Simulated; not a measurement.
**Li6PN (built on the sites of a database entry of Li3P): phonons and vibrational spectra**

How does Li6PN (built on the sites of a database entry of Li3P) vibrate, and is this structure a minimum?

Calculated with an electronic-structure code; DFT PBE+D4, scalar-relativistic, plane waves, PAW.

The structure was built from a prototype and need not be the compound's stable phase.

### Step 1. The structure

The structure is hexagonal, space group P-6m2 (No. 187). Conventional cell: a = 4.197 Å, b = 4.197 Å, c = 7.460 Å, α = 90.00°, β = 90.00°, γ = 120.00°. Li has 3 N at 2.42 Å nearest. Nearest to Li lie 3 P at 2.42 Å. Nearest to Li lie 1 N at 2.48 Å and 7 Li at 2.49 to 2.72 Å and 3 P at 2.72 Å. Li has 1 P at 2.48 Å and 7 Li at 2.49 to 2.72 Å and 3 N at 2.72 Å nearest. Nearest to N lie 5 Li at 2.42 to 2.48 Å. Nearest to P lie 11 Li at 2.42 to 2.72 Å. Farther neighbours and most contacts between anions are not listed.

As a file:

```cif
data_structure
_symmetry_space_group_name_H-M 'P 1'
_symmetry_Int_Tables_number 1
_cell_length_a 4.1970
_cell_length_b 4.1970
_cell_length_c 7.4599
_cell_angle_alpha 90.000
_cell_angle_beta 90.000
_cell_angle_gamma 120.000
_cell_volume 113.80
loop_
_atom_site_label
_atom_site_type_symbol
_atom_site_fract_x
_atom_site_fract_y
_atom_site_fract_z
_atom_site_occupancy
Li1 Li 0.00000 0.00000 0.25000 1
Li2 Li 0.00000 0.00000 0.75000 1
Li3 Li 0.33333 0.66667 0.58300 1
Li4 Li 0.66667 0.33333 0.08300 1
Li5 Li 0.33333 0.66667 0.91700 1
Li6 Li 0.66667 0.33333 0.41700 1
N7 N 0.33333 0.66667 0.25000 1
P8 P 0.66667 0.33333 0.75000 1
```

### Step 2. Rough relaxation

The start is far from rest, so a relaxation with loose tolerances brings it close first.

File input.yaml:

```yaml
crystal:
  lattice:
    - [4.19698, 0.0, 0.0]
    - [-2.09849, 3.63469, 0.0]
    - [0.0, 0.0, 7.45987]
  atoms:
    - { symbol: Li, position: [0.0, 0.0, 0.25] }
    - { symbol: Li, position: [0.0, 0.0, 0.75] }
    - { symbol: Li, position: [0.3333333333, 0.6666666667, 0.583] }
    - { symbol: Li, position: [0.6666666667, 0.3333333333, 0.083] }
    - { symbol: Li, position: [0.3333333333, 0.6666666667, 0.917] }
    - { symbol: Li, position: [0.6666666667, 0.3333333333, 0.417] }
    - { symbol: "N", position: [0.3333333333, 0.6666666667, 0.25] }
    - { symbol: P, position: [0.6666666667, 0.3333333333, 0.75] }
kpoints:
  mp_grid: { grid: [6, 6, 4] }
hamiltonian:
  xc: pbe
  dispersion: d4
scf:
  occupations: { method: gaussian, width: 0.1 }
output:
  forces: true
  stress: true
  eigenvalues: true
relax:
  adjacent_minimum: "off"
  f_tol: 0.05
  max_steps: 80
  cell: { stress_tol: 0.5 }
```

Launch:

```console
dft run input.yaml --threads 8 --pin off --max-ram 14336MiB --backend cpu --events-out ev --progress --plain --runs-dir out
```

Numbers of over 12 decimals in the logs are rounded to 6 here.

Log:

```text
The last accepted step is kept in <dir> (removed where the run ends without a failure and the disk answers)
Engine: dft, aarch64-unknown-linux-gnu
Pseudopotentials: kind: paw
Pseudopotential: Li, paw, valence charge 3, recommended cutoff 420 eV (normal), Li.paw
Pseudopotential: N, paw, valence charge 5, recommended cutoff 420 eV (normal), N.paw
[...]
- [0.0, 0.0, 6.887959]
  atoms:
    - { symbol: Li, position: [0, 0, 0.250000] }
    - { symbol: Li, position: [0, 0, 0.750000] }
    - { symbol: Li, position: [0.333333, 0.666667, 0.554490] }
    - { symbol: Li, position: [0.666667, 0.333333, 0.094139] }
    - { symbol: Li, position: [0.333333, 0.666667, 0.945510] }
    - { symbol: Li, position: [0.666667, 0.333333, 0.405861] }
    - { symbol: N, position: [0.333333, 0.666667, 0.250000] }
    - { symbol: P, position: [0.666667, 0.333333, 0.750000] }
[key lines of the parts left out:]
SCF converged after 6 iterations
Free energy (F): -2372.032063 eV
Fermi energy:    4.300654 eV
P = ⅓ Tr σ = -0.1147 GPa (-1.147 kbar)
```

Run time: 4.3 s. Hardware: 8 threads of Arm Neoverse V2, shared host; peak memory 0.47 GiB.

The steps of the relaxation:

| step | energy less that of the first step (eV) | largest force component (eV/Å) | pressure (GPa) | volume (Å³) |
| --- | --- | --- | --- | --- |
| 1 | 0.0000 | 0.6842 | -6.61 | 113.80 |
| 2 | -0.6663 | 0.1072 | -2.97 | 98.39 |
| 3 | -0.7227 | 0.0741 | 1.90 | 88.83 |
| 4 | -0.7426 | 0.0216 | -0.16 | 92.34 |
| 5 | -0.7433 | 0.0195 | -0.03 | 92.07 |
| 6* | -0.7383 | 0.0196 | -0.11 | 92.07 |

Relaxation steps marked * repeat the geometry before them on a plane-wave basis chosen anew for their cell, so energy and pressure can jump there.

The run keeps the 12 symmetry operations that it works with, so distortions that break them were not tested.

| conventional cell, symmetrised | before | after | change |
| --- | --- | --- | --- |
| a (Å) | 4.197 | 3.929 | -6.4 % |
| b (Å) | 4.197 | 3.929 | -6.4 % |
| c (Å) | 7.460 | 6.888 | -7.7 % |
| volume (Å³/atom) | 14.22 | 11.51 | -19.1 % |

The atoms that moved most (Å, as changes of fractional coordinates times the final cell):

| atom | dx | dy | dz | length |
| --- | --- | --- | --- | --- |
| Li5 | 0.000 | 0.000 | 0.196 | 0.196 |
| Li3 | 0.000 | 0.000 | -0.196 | 0.196 |
| Li4 | 0.000 | 0.000 | 0.077 | 0.077 |
| Li6 | 0.000 | 0.000 | -0.077 | 0.077 |

This step gave:

- pressure: -0.1147 GPa
- volume per atom: 11.51 Å³
- gap on the k-mesh: 0.4964 eV
- direct gap on mesh: 1.689 eV

In this step the volume went from 14.22 to 11.51 Å³/atom.

### Step 3. Relaxation

Harmonic phonons are second derivatives at a point where the forces vanish, and they are wanted at zero stress, so atoms and cell are relaxed first.

File input.yaml:

```yaml
crystal:
  lattice:
    - [3.9287257899, 0.0, 0.0]
    - [-1.964362895, 3.4023763386, 0.0]
    - [0.0, 0.0, 6.887958836]
  atoms:
    - { symbol: Li, position: [0.0, 0.0, 0.25] }
    - { symbol: Li, position: [0.0, 0.0, 0.75] }
    - { symbol: Li, position: [0.3333333333, 0.6666666667, 0.5544898201] }
    - { symbol: Li, position: [0.6666666667, 0.3333333333, 0.0941389684] }
    - { symbol: Li, position: [0.3333333333, 0.6666666667, 0.9455101799] }
    - { symbol: Li, position: [0.6666666667, 0.3333333333, 0.4058610316] }
    - { symbol: "N", position: [0.3333333333, 0.6666666667, 0.25] }
    - { symbol: P, position: [0.6666666667, 0.3333333333, 0.75] }
kpoints:
  mp_grid: { grid: [9, 9, 6] }
hamiltonian:
  xc: pbe
  dispersion: d4
scf:
  occupations: { method: gaussian, width: 0.02 }
output:
  forces: true
  stress: true
  eigenvalues: true
relax:
  adjacent_minimum: "off"
  f_tol: 0.005
  max_steps: 80
  cell: { stress_tol: 0.05 }
```

Log:

```text
[...]
Crystal: 8 atoms, lattice volume = 92.071 Å³
Basis set: ecut = 420 eV, 1823 PW (Γ), exchange–correlation on 54×54×96 points (8 copies of the dense FFT grid, shifted against one another)
Bands: 22, of which v1, the nominal top of the filled ones, is band 14 counted from 1 (13 counted from 0)
Symmetry: 12 space group operations
[...]
k-points: 48 of 486 (time reversal used)
[...]
atoms:
    - { symbol: Li, position: [0, 0, 0.25] }
    - { symbol: Li, position: [0, 0, 0.750000] }
    - { symbol: Li, position: [0.333333, 0.666667, 0.554460] }
    - { symbol: Li, position: [0.666667, 0.333333, 0.093872] }
    - { symbol: Li, position: [0.333333, 0.666667, 0.945540] }
    - { symbol: Li, position: [0.666667, 0.333333, 0.406128] }
    - { symbol: N, position: [0.333333, 0.666667, 0.25] }
    - { symbol: P, position: [0.666667, 0.333333, 0.750000] }
[key lines of the parts left out:]
SCF converged after 8 iterations
Free energy (F): -2372.033937 eV
Fermi energy:    4.307870 eV
P = ⅓ Tr σ = -0.0027 GPa (-0.027 kbar)
```

The job ended after 6.3 s (8 threads; peak memory 0.48 GiB; 46 s of CPU time).

Little changed from the start: no atom moved by 0.005 Å and no cell edge by 0.1 %.

Numbers from this step:

```yaml
pressure: -0.002736 GPa
gap_on_the_k_mesh: 0.4903 eV
volume_per_atom: 11.48 Å³
direct_gap_on_mesh: 1.697 eV
```

In this step the volume went from 11.51 to 11.48 Å³/atom.

### Step 4. Relaxing to small forces for the phonons

Phonons need a cell at rest on their own settings, so the relaxation is repeated with tight tolerances on forces and stress, using the mesh and the filling of the phonon run that follows.

File input.yaml:

```yaml
crystal:
  lattice:
    - [3.9249216751, 0.0, 0.0]
    - [-1.9624608376, 3.3990818785, 0.0]
    - [0.0, 0.0, 6.8868711473]
  atoms:
    - { symbol: Li, position: [0.0, 0.0, 0.25] }
    - { symbol: Li, position: [0.0, 0.0, 0.75] }
    - { symbol: Li, position: [0.3333333333, 0.6666666667, 0.5544596452] }
    - { symbol: Li, position: [0.6666666667, 0.3333333333, 0.093872] }
    - { symbol: Li, position: [0.3333333333, 0.6666666667, 0.9455403548] }
    - { symbol: Li, position: [0.6666666667, 0.3333333333, 0.406128] }
    - { symbol: "N", position: [0.3333333333, 0.6666666667, 0.25] }
    - { symbol: P, position: [0.6666666667, 0.3333333333, 0.75] }
kpoints:
  mp_grid: { grid: [9, 9, 6] }
hamiltonian:
  xc: pbe
  dispersion: d4
scf:
  occupations: { method: fixed }
output:
  forces: true
  stress: true
  eigenvalues: true
  write_density: true
  write_potential: true
  elf: true
  volumetric_format: npy
relax:
  adjacent_minimum: "off"
  f_tol: 0.001
  max_steps: 60
  cell: { stress_tol: 0.01 }
```

Log:

```text
[...]
Crystal: 8 atoms, lattice volume = 91.879 Å³
Basis set: ecut = 420 eV, 1823 PW (Γ), exchange–correlation on 54×54×96 points (8 copies of the dense FFT grid, shifted against one another)
Bands: 22, of which v1, the nominal top of the filled ones, is band 14 counted from 1 (13 counted from 0)
Symmetry: 12 space group operations
[...]
k-points: 48 of 486 (time reversal used)
[...]
- [0.0, 0.0, 6.887085]
  atoms:
    - { symbol: Li, position: [0, 0, 0.25] }
    - { symbol: Li, position: [0, 0, 0.750000] }
    - { symbol: Li, position: [0.333333, 0.666667, 0.554438] }
    - { symbol: Li, position: [0.666667, 0.333333, 0.093891] }
    - { symbol: Li, position: [0.333333, 0.666667, 0.945562] }
    - { symbol: Li, position: [0.666667, 0.333333, 0.406109] }
    - { symbol: N, position: [0.333333, 0.666667, 0.25] }
    - { symbol: P, position: [0.666667, 0.333333, 0.750000] }
[key lines of the parts left out:]
SCF converged after 9 iterations
Free energy (F): -2372.033936 eV
Fermi energy:    4.063417 eV
P = ⅓ Tr σ = -0.0026 GPa (-0.026 kbar)
```

Elapsed: 3.9 s, on 8 threads; peak memory 0.48 GiB; 29 s of CPU time.

Little changed from the start: no atom moved by 0.005 Å and no cell edge by 0.1 %.

Numbers from this step:

```
pressure          : -0.002576 GPa
gap on the k-mesh : 0.4897 eV
```

Electrostatic potential energy in the ac plane at fractional y = 0.333, with atoms of Li and P within 0.2 Å of it. With pseudopotentials it is smooth inside the atoms' cores, unlike the true potential.

Ten even steps from '0' (-47 eV) to '9' (7 eV), each cell a mean:
```
99999999999999
99999999999999
99999998877899
99999997423689
99999983000279
99999972000058
99999983000168
99999986211489
99999998766899
99999999989999
99999999999999
99999999878899
99999998655799
99999996423589
99999997423689
99999998655799
99999999878899
99999999988999
99999999888999
99999998766899
99999997534689
99999996423589
99999997544689
99999998767899
```
Columns run along a (3.9 Å; values clipped at the 3rd and 97th percentile), rows up along c (6.9 Å). Atoms in or near the plane, at fractional coordinates: Li at (0.67, 0.09), Li at (0.67, 0.41), P at (0.67, 0.75).

Valence density in the ac plane at fractional y = 0.333, with atoms of Li and P within 0.2 Å of it. It is the smooth field of the valence electrons, not physical close to the nuclei.

Values in e/Å³, 24 rows by 14 columns, each cell a mean:
```
0.1 0.1 0.0 0.1 0.1 0.1 0.1 0.1 0.2 0.2 0.2 0.2 0.1 0.1
0.1 0.1 0.1 0.1 0.1 0.1 0.2 0.2 0.3 0.3 0.3 0.3 0.2 0.1
0.1 0.1 0.1 0.1 0.1 0.2 0.3 0.4 0.5 0.6 0.5 0.4 0.3 0.2
0.2 0.1 0.1 0.1 0.1 0.2 0.4 0.6 0.7 0.7 0.7 0.6 0.5 0.3
0.2 0.1 0.1 0.1 0.2 0.3 0.5 0.7 0.5 0.3 0.4 0.7 0.6 0.4
0.2 0.1 0.1 0.1 0.2 0.3 0.6 0.7 0.4 0.1 0.2 0.6 0.6 0.4
0.2 0.1 0.1 0.1 0.2 0.3 0.5 0.7 0.5 0.2 0.3 0.6 0.6 0.4
0.2 0.1 0.1 0.1 0.2 0.3 0.4 0.6 0.7 0.6 0.6 0.7 0.5 0.3
0.1 0.1 0.1 0.1 0.1 0.2 0.3 0.5 0.6 0.6 0.6 0.5 0.4 0.2
0.1 0.1 0.1 0.1 0.1 0.1 0.2 0.3 0.3 0.4 0.4 0.3 0.2 0.2
0.1 0.1 0.1 0.1 0.1 0.1 0.1 0.2 0.2 0.2 0.2 0.2 0.1 0.1
0.1 0.1 0.0 0.1 0.1 0.1 0.1 0.1 0.2 0.3 0.2 0.1 0.1 0.1
0.1 0.1 0.1 0.1 0.1 0.1 0.1 0.2 0.9 2.1 1.4 0.3 0.1 0.1
0.1 0.1 0.1 0.1 0.1 0.1 0.1 0.5 3.1 6.9 4.9 1.1 0.1 0.1
0.1 0.1 0.1 0.1 0.1 0.1 0.1 0.4 2.8 6.3 4.4 1.0 0.1 0.1
0.1 0.1 0.2 0.2 0.1 0.1 0.1 0.1 0.6 1.5 1.1 0.3 0.1 0.1
0.2 0.2 0.2 0.2 0.2 0.1 0.1 0.1 0.1 0.1 0.1 0.1 0.1 0.1
0.2 0.2 0.2 0.2 0.2 0.1 0.1 0.1 0.1 0.1 0.1 0.1 0.1 0.1
0.2 0.2 0.2 0.2 0.2 0.1 0.1 0.1 0.1 0.1 0.1 0.1 0.1 0.1
0.1 0.2 0.2 0.2 0.1 0.1 0.1 0.1 0.3 0.8 0.5 0.2 0.1 0.1
0.1 0.1 0.1 0.1 0.1 0.1 0.1 0.3 2.1 4.8 3.4 0.8 0.1 0.1
0.1 0.1 0.1 0.1 0.1 0.1 0.1 0.5 3.4 7.5 5.3 1.2 0.1 0.1
0.1 0.1 0.1 0.1 0.1 0.1 0.1 0.3 1.5 3.5 2.5 0.5 0.1 0.1
0.1 0.1 0.1 0.1 0.1 0.1 0.1 0.1 0.3 0.6 0.4 0.2 0.1 0.1
```
Columns run along a (3.9 Å), rows up along c (6.9 Å). Atoms in or near the plane, at fractional coordinates: Li at (0.67, 0.09), Li at (0.67, 0.41), P at (0.67, 0.75).

ELF in the ac plane at fractional y = 0.333, with atoms of Li and P within 0.2 Å of it. It is the smooth field of the valence electrons, not physical close to the nuclei.

Ten even steps from '_' (0.01) to '@' (0.98), each cell a mean:
```
::..____..--====------======
--..__..--++##############**
++::..::==##%%%%%%%%%%%%%%##
**--..::++##%%%%##****%%%%%%
**--..::++%%%%##--__..**%%%%
**--..::**%%%%**..____==%%%%
**--..::**%%%%**::__..++%%%%
**--..::++%%%%%%**==++##%%%%
**--..::++##%%%%%%%%%%%%%%##
==::....--**##%%%%%%%%%%##**
::..____::==++**++++++++++++
....____....::..________..::
............____::++==..____
::------::..__..%%@@@@==____
--========::__..##@@@@--__..
==++++++++--..__::++==____::
++++++++++==::__________..--
++++++**++==--..______..::==
++++++++++==--..________::==
++++++++++==..__..--::__..--
====++++==::__..**@@%%::__..
::--------..__::%%@@@@==____
............____==##**..____
....__........____....____..
```
Columns run along a (3.9 Å), rows up along c (6.9 Å). Atoms in or near the plane, at fractional coordinates: Li at (0.67, 0.09), Li at (0.67, 0.41), P at (0.67, 0.75).

The largest force component left is 0.63 meV/Å and the pressure is -0.003 GPa, within the tolerances set. The cell now holds 11.48 Å³/atom.

[end of part 1 of 3]

[Logs are printed without paths, hosts, clocks, repeated set-up lines and the standing remarks that a program may print on its own settings, such as how far it seeks lower states.]

[Hosts, paths, dates, database ids (printed as entryN), source tags and the programs' standing remarks are cut or masked in the printed files.]
